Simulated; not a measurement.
# linear Hg chain: one chain at several levels of theory

Aim: how far do the period, the moment and the conductance of the linear Hg chain depend on the functional, the datasets and spin-orbit coupling, and at what cost?

Main program and level: unnamed code; DFT PBE, plane waves, PAW; relaxation of a chain's period, in the first sound run; inputs show where later runs differ.

This is a report of a sequence of runs, with most program output left out.

### 1. The structure

The cell holds 1 atom: 1 Hg. Its edges and angles: a = 7.500 Å, b = 7.500 Å, c = 2.455 Å, α = 90.0°, β = 90.0°, γ = 90.0°. Vacuum lies along a and b. The structure's axis is c.

### 2. Relaxing the period, level PBE, cutoff 420 eV

Band widths follow the bond lengths, so the chain is relaxed first. The atoms and the third cell vector are free; the box across stays fixed as vacuum. Moments are seeded so that a magnetic state can form if it lies lower. A Fermi-Dirac smearing is set since the result may be a metal. The pressure printed is a third of the stress's trace over the whole box, vacuum included; only the stress along the axis is relaxed.

The input, input.yaml:

```yaml
crystal:
  lattice:
    - [7.5, 0.0, 0.0]
    - [0.0, 7.5, 0.0]
    - [0.0, 0.0, 2.4552]
  atoms:
    - { symbol: Hg, position: [0.5, 0.5, 0.0], spin: 0.5 }
magnetization:
  spin_polarized: true
kpoints:
  mp_grid: { grid: [1, 1, 33] }
scf:
  occupations: { method: fermi_dirac, width: 0.05 }
hamiltonian:
  xc: pbe
relax:
  cell: { fix: [a, b, alpha, beta, gamma] }
  max_steps: 60
```

Launch:

```sh
> dft run input.yaml --threads 4 --pin off --max-ram 8192MiB --backend cpu --events-out ev --progress --plain --runs-dir out
```

The job ended after 21 s (4 threads of Arm Neoverse V2, shared host; peak memory 0.45 GiB).

The steps of the relaxation:

```csv
step,energy less that of the first step (eV),largest force component (eV/Å),pressure (GPa),volume (Å³)
1,0.0000,0.0000,3.18,138.10
2,-0.2904,0.0000,1.63,144.84
3,-0.4598,0.0000,1.02,151.57
4,-0.5712,0.0000,0.60,158.48
5,-0.6316,0.0000,0.19,165.38
6,-0.6432,0.0000,-0.12,170.24
7,-0.6433,0.0000,-0.10,169.94
8*,-0.6770,0.0000,0.23,169.94
9,-0.6979,0.0000,0.13,174.58
10,-0.7160,0.0000,0.04,181.32
11,-0.7247,0.0000,-0.02,188.22
12,-0.7262,0.0000,-0.06,192.37
13,-0.7262,0.0000,-0.06,192.84
14*,-0.7283,0.0000,-0.04,192.84
15,-0.7289,0.0000,-0.05,195.18
16,-0.7292,0.0000,-0.06,198.13
17,-0.7292,0.0000,-0.06,198.92
18*,-0.7294,0.0000,-0.06,198.92
```

Relaxation steps marked * repeat the geometry before them on a plane-wave basis chosen anew for their cell, so energy and pressure can jump there.

```csv
cell as run,before,after,change
c (Å),2.455,3.536,+44.0 %
```

The relaxed structure:

```
Hg
1.0
     7.50000    0.00000    0.00000
     0.00000    7.50000    0.00000
     0.00000    0.00000    3.53642
Hg
1
Direct
  0.50000 0.50000 0.00000
```

This step gave:

```yaml
cell_length_along_the_wire: 3.536 Å
```

The cell's length comes to 3.536 Å with no moment. That is +44 % against the start, more than a small adjustment.

The cell grew by 44.0 % in its periodic edges.

### 3. The perfect wire, level PBE, k-mesh 1×1×23

This step: DFT PBE, plane waves, PAW; channels and complex bands of a perfect chain.

At the relaxed period the Bloch states of the perfect chain are found at each energy: those that move forward count the open channels, and those that decay describe how a disturbance dies away inside the wire itself. An energy step of 0.035 eV is under the 0.039 eV that the program asks for its thermal average at 300 K.

The input, input.yaml:

```yaml
crystal:
  lattice:
    - [7.5, 0.0, 0.0]
    - [0.0, 7.5, 0.0]
    - [0.0, 0.0, 3.5364237394]
  atoms:
    - { symbol: Hg, position: [0.5, 0.5, 0.0] }
kpoints:
  mp_grid: { grid: [1, 1, 23] }
  band_path: { path: ["Γ", Z], npoints: 60 }
scf:
  occupations: { method: fermi_dirac, width: 0.05 }
hamiltonian:
  xc: pbe
output:
  transmission:
    e_range: [-2, 2]
    de: 0.035
    kmesh: [1, 1]
    reduced_basis: true
    leads: [[0, 0]]
  dos: { projected: true, e_range: [-6, 4] }
  write_potential: true
  write_density: true
  volumetric_format: npy
  elf: true
```

It took 22 s on 4 threads; peak memory 0.44 GiB; 73 s of CPU time.

This step gave:

* channels at the energy nearest the Fermi level, one spin: 0
* conductance of the lead as this run defines it: 5.26e-27 G₀
* slowest decay in the lead at the energy nearest the Fermi level: 0.1845 Å⁻¹
* band gap: 3.165 eV

Table of open channels of the lead, one spin by energy, zero at the Fermi level:

energy (eV), open channels of the lead, one spin and a bar:
```
   -2.000       1.00 ##############################
   -1.895       1.00 ##############################
   -1.790       1.00 ##############################
   -1.685       1.00 ##############################
   -1.615       1.00 ##############################
   -1.510       0.00 
   -1.405       0.00 
   -1.300       0.00 
   -1.195       0.00 
   -1.090       0.00 
   -0.985       0.00 
   -0.915       0.00 
   -0.810       0.00 
   -0.705       0.00 
   -0.600       0.00 
   -0.495       0.00 
   -0.390       0.00 
   -0.285       0.00 
   -0.215       0.00 
   -0.110       0.00 
   -0.005       0.00 
    0.100       0.00 
    0.205       0.00 
    0.310       0.00 
    0.415       0.00 
    0.485       0.00 
    0.590       0.00 
    0.695       0.00 
    0.800       0.00 
    0.905       0.00 
    1.010       0.00 
    1.115       0.00 
    1.185       0.00 
    1.290       0.00 
    1.395       0.00 
    1.500       0.00 
    1.605       1.00 ##############################
    1.710       1.00 ##############################
    1.815       1.00 ##############################
    1.885       1.00 ##############################
```

The slowest values at each energy, most degenerate partners merged, listed up to 1.5 1/Å. Im kz of the slowest decaying states against energy, zero at the Fermi level:

```csv
energy (eV),decay 1 (Å⁻¹),decay 2 (Å⁻¹),decay 3 (Å⁻¹),decay 4 (Å⁻¹)
-2.000,0.816,1.18,1.24,1.38
-1.790,0.808,1.20,1.22,1.36
-1.615,0.800,1.20,1.21,1.34
-1.405,0.0955,0.788,1.17,1.22
-1.195,0.133,0.775,1.14,1.22
-0.985,0.155,0.761,1.12,1.23
-0.810,0.168,0.748,1.09,1.24
-0.600,0.178,0.730,1.07,1.23
-0.390,0.184,0.711,1.04,1.21
-0.215,0.185,0.694,1.01,1.19
-0.005,0.184,0.671,0.984,1.16
0.205,0.181,0.647,0.953,1.13
0.415,0.173,0.620,0.921,1.11
0.590,0.165,0.595,0.894,1.09
0.800,0.152,0.563,0.860,1.06
1.010,0.134,0.528,0.825,1.03
1.185,0.114,0.496,0.795,1.01
1.395,0.0802,0.453,0.757,0.978
1.605,0.404,0.717,0.948,1.11
1.815,0.346,0.675,0.917,1.09
```

The electronic bands at the labelled points (eV, zero at the Fermi level):

```csv
point,band 7,band 8,band 9,band 10,band 11,band 12,band 13,band 14
Γ,-5.96,-5.80,-5.80,-3.73,2.36,2.36,3.46,4.89
halfway,-5.95,-5.94,-5.94,-3.07,3.18,3.18,4.10,5.05
Z,-5.92,-5.92,-5.68,-1.59,1.57,4.59,4.59,6.35
```

ELF in the ca plane at fractional y = 0.500, with atoms of Hg within 0.2 Å of it. It is the smooth field of the valence electrons, not physical close to the nuclei.

Ten even steps from '0' (0.00) to '9' (0.77), each cell a mean:
```
11000000000001
11000000000001
11100000000011
22110000000112
33221000001223
33331000012333
44432100013344
44443210123444
54444310134445
66544311234556
77654321234567
98654321245668
87654321234567
66554321234566
55444310134455
44443210124444
44443100023444
44332100012334
33321000001233
22210000000122
11100000000011
11000000000001
10000000000001
11000000000001
```
Columns run along c (3.5 Å), rows up along a (7.5 Å). Atoms in or near the plane, at fractional coordinates: Hg at (0.00, 0.50).

Electrostatic potential energy in the ca plane at fractional y = 0.500, with atoms of Hg within 0.2 Å of it. With pseudopotentials it is smooth inside the atoms' cores, unlike the true potential.

Values in eV, 24 rows by 14 columns, each cell a mean:
```
  2   2   2   2   2   2   2   2   2   2   2   2   2   2
  2   2   2   2   2   2   2   2   2   2   2   2   2   2
  2   2   2   2   2   2   2   2   2   2   2   2   2   2
  2   2   2   2   2   2   2   2   2   2   2   2   2   2
  2   2   2   2   2   2   2   2   2   2   2   2   2   2
  2   2   2   2   2   2   2   2   2   2   2   2   2   2
  1   1   1   1   2   2   2   2   2   2   2   1   1   1
 -3  -2  -1   0   1   1   2   2   2   1   1   0  -1  -2
-15 -13  -8  -3  -1   1   1   2   1   1  -1  -4  -9 -13
-40 -36 -26 -12  -3   0   1   1   1  -1  -5 -15 -29 -38
-45 -45 -42 -26  -8  -2   0   1   0  -2 -11 -31 -43 -46
-43 -45 -46 -33 -11  -3   0   1   0  -3 -16 -38 -46 -45
-45 -46 -44 -29  -9  -2   0   1   0  -3 -13 -34 -45 -46
-44 -42 -34 -17  -5  -1   1   1   0  -1  -7 -22 -36 -43
-25 -21 -13  -5  -1   0   1   1   1   0  -2  -7 -14 -22
 -5  -4  -3  -1   1   1   2   2   2   1   0  -1  -3  -5
  0   0   1   1   1   2   2   2   2   2   1   1   0   0
  1   2   2   2   2   2   2   2   2   2   2   2   2   2
  2   2   2   2   2   2   2   2   2   2   2   2   2   2
  2   2   2   2   2   2   2   2   2   2   2   2   2   2
  2   2   2   2   2   2   2   2   2   2   2   2   2   2
  2   2   2   2   2   2   2   2   2   2   2   2   2   2
  2   2   2   2   2   2   2   2   2   2   2   2   2   2
  2   2   2   2   2   2   2   2   2   2   2   2   2   2
```
Columns run along c (3.5 Å; values clipped at the 3rd and 97th percentile), rows up along a (7.5 Å). Atoms in or near the plane, at fractional coordinates: Hg at (0.00, 0.50).

Valence density in the ca plane at fractional y = 0.500, with atoms of Hg within 0.2 Å of it. It is the smooth field of the valence electrons, not physical close to the nuclei.

Ten steps, logarithmic in the rise over the least value, from '0' (0 e/Å³) to '9' (16 e/Å³), each cell a mean:
```
00000000000000
00000000000000
00000000000000
00000000000000
00000000000000
00000000000000
00000000000000
11110000000111
43321000001233
76532100012456
98753110113578
99863210124689
99753110123689
87642100012467
54321000011234
22110000000122
10000000000001
00000000000000
00000000000000
00000000000000
00000000000000
00000000000000
00000000000000
00000000000000
```
Columns run along c (3.5 Å), rows up along a (7.5 Å). Atoms in or near the plane, at fractional coordinates: Hg at (0.00, 0.50).

By hand: a barrier of this wire, of length L, would pass T ∝ exp(−2κL) at this energy; with κ = 0.184 Å⁻¹ one decade takes ln 10 / (2κ) = 6.24 Å.

At the computed energy nearest the Fermi level there are 0 channels a spin, and the thermal average gives 5.3e-27 G₀; the gap is 3.16 eV.

### 4. Relaxation of atoms and period

This step: DFT RPBE, plane waves, PAW; relaxation of a chain's period.

The relaxation is repeated under another functional. RPBE strengthens the exchange enhancement and tends to longer, weaker bonds than PBE.

The input, input.yaml:

```yaml
crystal:
  lattice:
    - [7.5, 0.0, 0.0]
    - [0.0, 7.5, 0.0]
    - [0.0, 0.0, 2.4552]
  atoms:
    - { symbol: Hg, position: [0.5, 0.5, 0.0], spin: 0.5 }
magnetization:
  spin_polarized: true
kpoints:
  mp_grid: { grid: [1, 1, 33] }
scf:
  occupations: { method: fermi_dirac, width: 0.05 }
hamiltonian:
  xc: rpbe
relax:
  cell: { fix: [a, b, alpha, beta, gamma] }
  max_steps: 60
```

Wall time 33 s (4 threads); peak memory 0.51 GiB; 2.1 min of CPU time.

Step by step (22 of 25):

```csv
step,energy less that of the first step (eV),largest force component (eV/Å),pressure (GPa),volume (Å³)
1,0.0000,0.0000,3.43,138.10
2,-0.3204,0.0000,1.84,144.84
3,-0.5191,0.0000,1.21,151.72
4,-0.6551,0.0000,0.77,158.63
6,-0.7657,0.0000,-0.12,172.27
7*,-0.8142,0.0000,0.32,172.27
8,-0.8518,0.0000,0.21,178.37
9,-0.8807,0.0000,0.12,185.10
10,-0.9007,0.0000,0.06,192.01
11,-0.9122,0.0000,-0.01,198.74
12,-0.9143,0.0000,-0.05,201.65
14*,-0.9241,0.0000,0.01,203.45
15,-0.9321,0.0000,0.00,209.66
16,-0.9388,0.0000,-0.01,216.40
17,-0.9438,0.0000,-0.03,223.13
18,-0.9467,0.0000,-0.05,229.86
19,-0.9469,0.0000,-0.07,234.56
20,-0.9470,0.0000,-0.06,232.83
22,-0.9518,0.0000,-0.04,237.53
23,-0.9539,0.0000,-0.04,244.26
24,-0.9555,0.0000,-0.05,250.99
25*,-0.9559,0.0000,-0.05,250.99
```

Relaxation steps marked * repeat the geometry before them on a plane-wave basis chosen anew for their cell, so energy and pressure can jump there. Other such steps can lie between the rows shown.

```csv
cell as run,before,after,change
c (Å),2.455,4.462,+81.7 %
```

The relaxed structure:

```xyz
1
Lattice="7.5000 0.0000 0.0000 0.0000 7.5000 0.0000 0.0000 0.0000 4.4621" Properties=species:S:1:pos:R:3
Hg    3.7500    3.7500    0.0000
```

The cell's length comes to 4.462 Å, +26.2 % against the first run, with no moment. That is +82 % against the start, more than a small adjustment.

The cell grew by 81.7 % in its periodic edges.

### 5. The wire at its relaxed period, level RPBE, k-mesh 1×1×18

This step: DFT RPBE, plane waves, PAW; channels and complex bands of a perfect chain.

The channels are counted again under RPBE, at the period that it gave.

The input, input.yaml:

```yaml
crystal:
  lattice:
    - [7.5, 0.0, 0.0]
    - [0.0, 7.5, 0.0]
    - [0.0, 0.0, 4.462129825]
  atoms:
    - { symbol: Hg, position: [0.5, 0.5, 0.0] }
kpoints:
  mp_grid: { grid: [1, 1, 18] }
  band_path: { path: ["Γ", Z], npoints: 60 }
scf:
  occupations: { method: fermi_dirac, width: 0.05 }
hamiltonian:
  xc: rpbe
output:
  transmission:
    e_range: [-2, 2]
    de: 0.035
    kmesh: [1, 1]
    reduced_basis: true
    leads: [[0, 0]]
  dos: { projected: true, e_range: [-6, 4] }
```

The job ended after 19 s (4 threads; peak memory 0.44 GiB).

At the computed energy nearest the Fermi level there are 0 channels a spin; the gap is 4.47 eV.

### 6. The relaxed wire

This step: DFT LDA, plane waves, PAW; relaxation of a chain's period.

The relaxation is repeated under another functional. LDA has no gradient terms and tends to overbind, so it marks the short end of the likely bond lengths.

The input, input.yaml:

```yaml
crystal:
  lattice:
    - [7.5, 0.0, 0.0]
    - [0.0, 7.5, 0.0]
    - [0.0, 0.0, 2.4552]
  atoms:
    - { symbol: Hg, position: [0.5, 0.5, 0.0], spin: 0.5 }
magnetization:
  spin_polarized: true
kpoints:
  mp_grid: { grid: [1, 1, 33] }
scf:
  occupations: { method: fermi_dirac, width: 0.05 }
hamiltonian:
  xc: lda
relax:
  cell: { fix: [a, b, alpha, beta, gamma] }
  max_steps: 60
```

It took 10 s on 4 threads; peak memory 0.4 GiB.

Step by step:

```csv
step,energy less that of the first step (eV),largest force component (eV/Å),pressure (GPa),volume (Å³)
1,0.0000,0.0000,2.42,138.10
2,-0.2044,0.0000,1.04,144.84
3,-0.2883,0.0000,0.59,150.14
4,-0.3441,0.0000,0.21,156.87
5,-0.3590,0.0000,-0.10,163.32
6,-0.3592,0.0000,-0.07,162.78
7*,-0.3686,0.0000,0.05,162.78
8,-0.3716,0.0000,-0.01,165.02
9,-0.3723,0.0000,-0.04,166.40
10,-0.3723,0.0000,-0.06,166.94
11*,-0.3725,0.0000,-0.06,166.94
```

Relaxation steps marked * repeat the geometry before them on a plane-wave basis chosen anew for their cell, so energy and pressure can jump there.

```csv
cell as run,before,after,change
c (Å),2.455,2.968,+20.9 %
```

The relaxed structure:

```xyz
1
Lattice="7.5000 0.0000 0.0000 0.0000 7.5000 0.0000 0.0000 0.0000 2.9678" Properties=species:S:1:pos:R:3
Hg    3.7500    3.7500    0.0000
```

The cell's length comes to 2.968 Å, -16.1 % against the first run, with no moment. That is +21 % against the start, more than a small adjustment.

The cell grew by 20.9 % in its periodic edges.

### 7. The perfect wire, level LDA, k-mesh 1×1×27

This step: DFT LDA, plane waves, PAW; channels and complex bands of a perfect chain.

The channels are counted again under LDA, at the period that it gave.

The input, input.yaml:

```yaml
crystal:
  lattice:
    - [7.5, 0.0, 0.0]
    - [0.0, 7.5, 0.0]
    - [0.0, 0.0, 2.9678132243]
  atoms:
    - { symbol: Hg, position: [0.5, 0.5, 0.0] }
kpoints:
  mp_grid: { grid: [1, 1, 27] }
  band_path: { path: ["Γ", Z], npoints: 60 }
scf:
  occupations: { method: fermi_dirac, width: 0.05 }
hamiltonian:
  xc: lda
output:
  transmission:
    e_range: [-2, 2]
    de: 0.035
    kmesh: [1, 1]
    reduced_basis: true
    leads: [[0, 0]]
  dos: { projected: true, e_range: [-6, 4] }
```

It took 17 s on 4 threads; peak memory 0.44 GiB.

The open channels of the lead, one spin by energy, zero at the Fermi level:

```csv
energy (eV),"open channels of the lead, one spin"
-2.00,1
-1.90,1
-1.79,1
-1.69,1
-1.58,1
-1.48,1
-1.37,1
-1.23,1
-1.12,1
-1.02,1
-0.92,1
-0.81,1
-0.70,1
-0.60,0
-0.49,0
-0.39,0
-0.28,0
-0.18,0
-0.07,0
-0.01,0
0.07,0
0.17,0
0.28,0
0.38,0
0.48,0
0.59,0
0.69,1
0.80,1
0.91,1
1.01,1
1.11,1
1.22,3
1.36,3
1.47,3
1.57,3
1.68,3
1.78,3
1.89,3
1.99,3
```

At the computed energy nearest the Fermi level there are 0 channels a spin, and the thermal average gives 1.2e-11 G₀; the gap is 1.33 eV.

### 8. The relaxed wire

This step: DFT PBEsol, plane waves, PAW; relaxation of a chain's period.

The relaxation is repeated under another functional. PBEsol weakens PBE's gradient terms and usually lands between LDA and PBE.

The input, input.yaml:

```yaml
crystal:
  lattice:
    - [7.5, 0.0, 0.0]
    - [0.0, 7.5, 0.0]
    - [0.0, 0.0, 2.4552]
  atoms:
    - { symbol: Hg, position: [0.5, 0.5, 0.0], spin: 0.5 }
magnetization:
  spin_polarized: true
kpoints:
  mp_grid: { grid: [1, 1, 33] }
scf:
  occupations: { method: fermi_dirac, width: 0.05 }
hamiltonian:
  xc: pbesol
relax:
  cell: { fix: [a, b, alpha, beta, gamma] }
  max_steps: 60
```

The job ended after 14 s (4 threads; peak memory 0.44 GiB).

The steps of the relaxation:

```csv
step,energy less that of the first step (eV),largest force component (eV/Å),pressure (GPa),volume (Å³)
1,0.0000,0.0000,2.73,138.10
2,-0.2420,0.0000,1.32,144.84
3,-0.3697,0.0000,0.70,151.42
4,-0.4423,0.0000,0.33,158.33
5,-0.4708,0.0000,-0.03,165.23
6,-0.4712,0.0000,-0.09,166.28
7*,-0.4893,0.0000,0.12,166.28
8,-0.4969,0.0000,0.05,169.21
9,-0.5028,0.0000,-0.03,174.05
10,-0.5033,0.0000,-0.05,175.63
11,-0.5033,0.0000,-0.05,176.39
12*,-0.5036,0.0000,-0.06,176.39
```

Relaxation steps marked * repeat the geometry before them on a plane-wave basis chosen anew for their cell, so energy and pressure can jump there.

```csv
cell as run,before,after,change
c (Å),2.455,3.136,+27.7 %
```

Final coordinates:

```xyz
1
Lattice="7.5000 0.0000 0.0000 0.0000 7.5000 0.0000 0.0000 0.0000 3.1358" Properties=species:S:1:pos:R:3
Hg    3.7500    3.7500    0.0000
```

The cell's length comes to 3.136 Å, -11.3 % against the first run, with no moment. That is +28 % against the start, more than a small adjustment.

The cell grew by 27.7 % in its periodic edges.

### 9. The wire at its relaxed period, level PBEsol, k-mesh 1×1×26

This step: DFT PBEsol, plane waves, PAW; channels and complex bands of a perfect chain.

The channels are counted again under PBEsol, at the period that it gave.

The input, input.yaml:

```yaml
crystal:
  lattice:
    - [7.5, 0.0, 0.0]
    - [0.0, 7.5, 0.0]
    - [0.0, 0.0, 3.1357640033]
  atoms:
    - { symbol: Hg, position: [0.5, 0.5, 0.0] }
kpoints:
  mp_grid: { grid: [1, 1, 26] }
  band_path: { path: ["Γ", Z], npoints: 60 }
scf:
  occupations: { method: fermi_dirac, width: 0.05 }
hamiltonian:
  xc: pbesol
output:
  transmission:
    e_range: [-2, 2]
    de: 0.035
    kmesh: [1, 1]
    reduced_basis: true
    leads: [[0, 0]]
  dos: { projected: true, e_range: [-6, 4] }
```

Elapsed: 18 s, on 4 threads; peak memory 0.45 GiB.

Open channels of the lead, one spin against energy, zero at the Fermi level:

```csv
energy (eV),"open channels of the lead, one spin"
-2.000,1
-1.895,1
-1.790,1
-1.685,1
-1.615,1
-1.510,1
-1.405,1
-1.300,1
-1.195,1
-1.090,1
-0.985,0
-0.915,0
-0.810,0
-0.705,0
-0.600,0
-0.495,0
-0.390,0
-0.285,0
-0.215,0
-0.110,0
-0.005,0
0.100,0
0.205,0
0.310,0
0.415,0
0.485,0
0.590,0
0.695,0
0.800,0
0.905,0
1.010,1
1.115,1
1.185,1
1.290,1
1.395,1
1.500,1
1.605,1
1.710,3
1.815,3
1.885,3
```

At the computed energy nearest the Fermi level there are 0 channels a spin, and the thermal average gives 4.1e-17 G₀; the gap is 1.99 eV.

### 10. The relaxed wire, cutoff 870 eV

This step: DFT PBE, plane waves, PAW (JTH); relaxation of a chain's period.

The same functional on other atomic datasets tests how far the result hangs on the treatment of the cores. Against the first PBE run of this kind, the cutoff is 870 eV against 420.

The input, input.yaml:

```yaml
crystal:
  lattice:
    - [7.5, 0.0, 0.0]
    - [0.0, 7.5, 0.0]
    - [0.0, 0.0, 2.4552]
  atoms:
    - { symbol: Hg, position: [0.5, 0.5, 0.0], spin: 0.5 }
magnetization:
  spin_polarized: true
kpoints:
  mp_grid: { grid: [1, 1, 33] }
scf:
  occupations: { method: fermi_dirac, width: 0.05 }
hamiltonian:
  xc: pbe
  pseudopotentials: { kind: paw, source: jth }
relax:
  cell: { fix: [a, b, alpha, beta, gamma] }
  max_steps: 60
```

It took 27 s on 4 threads; peak memory 0.76 GiB; 1.7 min of CPU time.

The cell's length comes to 3.514 Å, -0.6 % against the first run, with no moment. That is +43 % against the start, more than a small adjustment.

(Part 1 of 2 ends here.)

[Logs are printed without paths, hosts, clocks, repeated set-up lines and the standing remarks that a program may print on its own settings, such as how far it seeks lower states.]

[Hosts, paths, dates, database ids (printed as entryN), source tags and the programs' standing remarks are cut or masked in the printed files.]
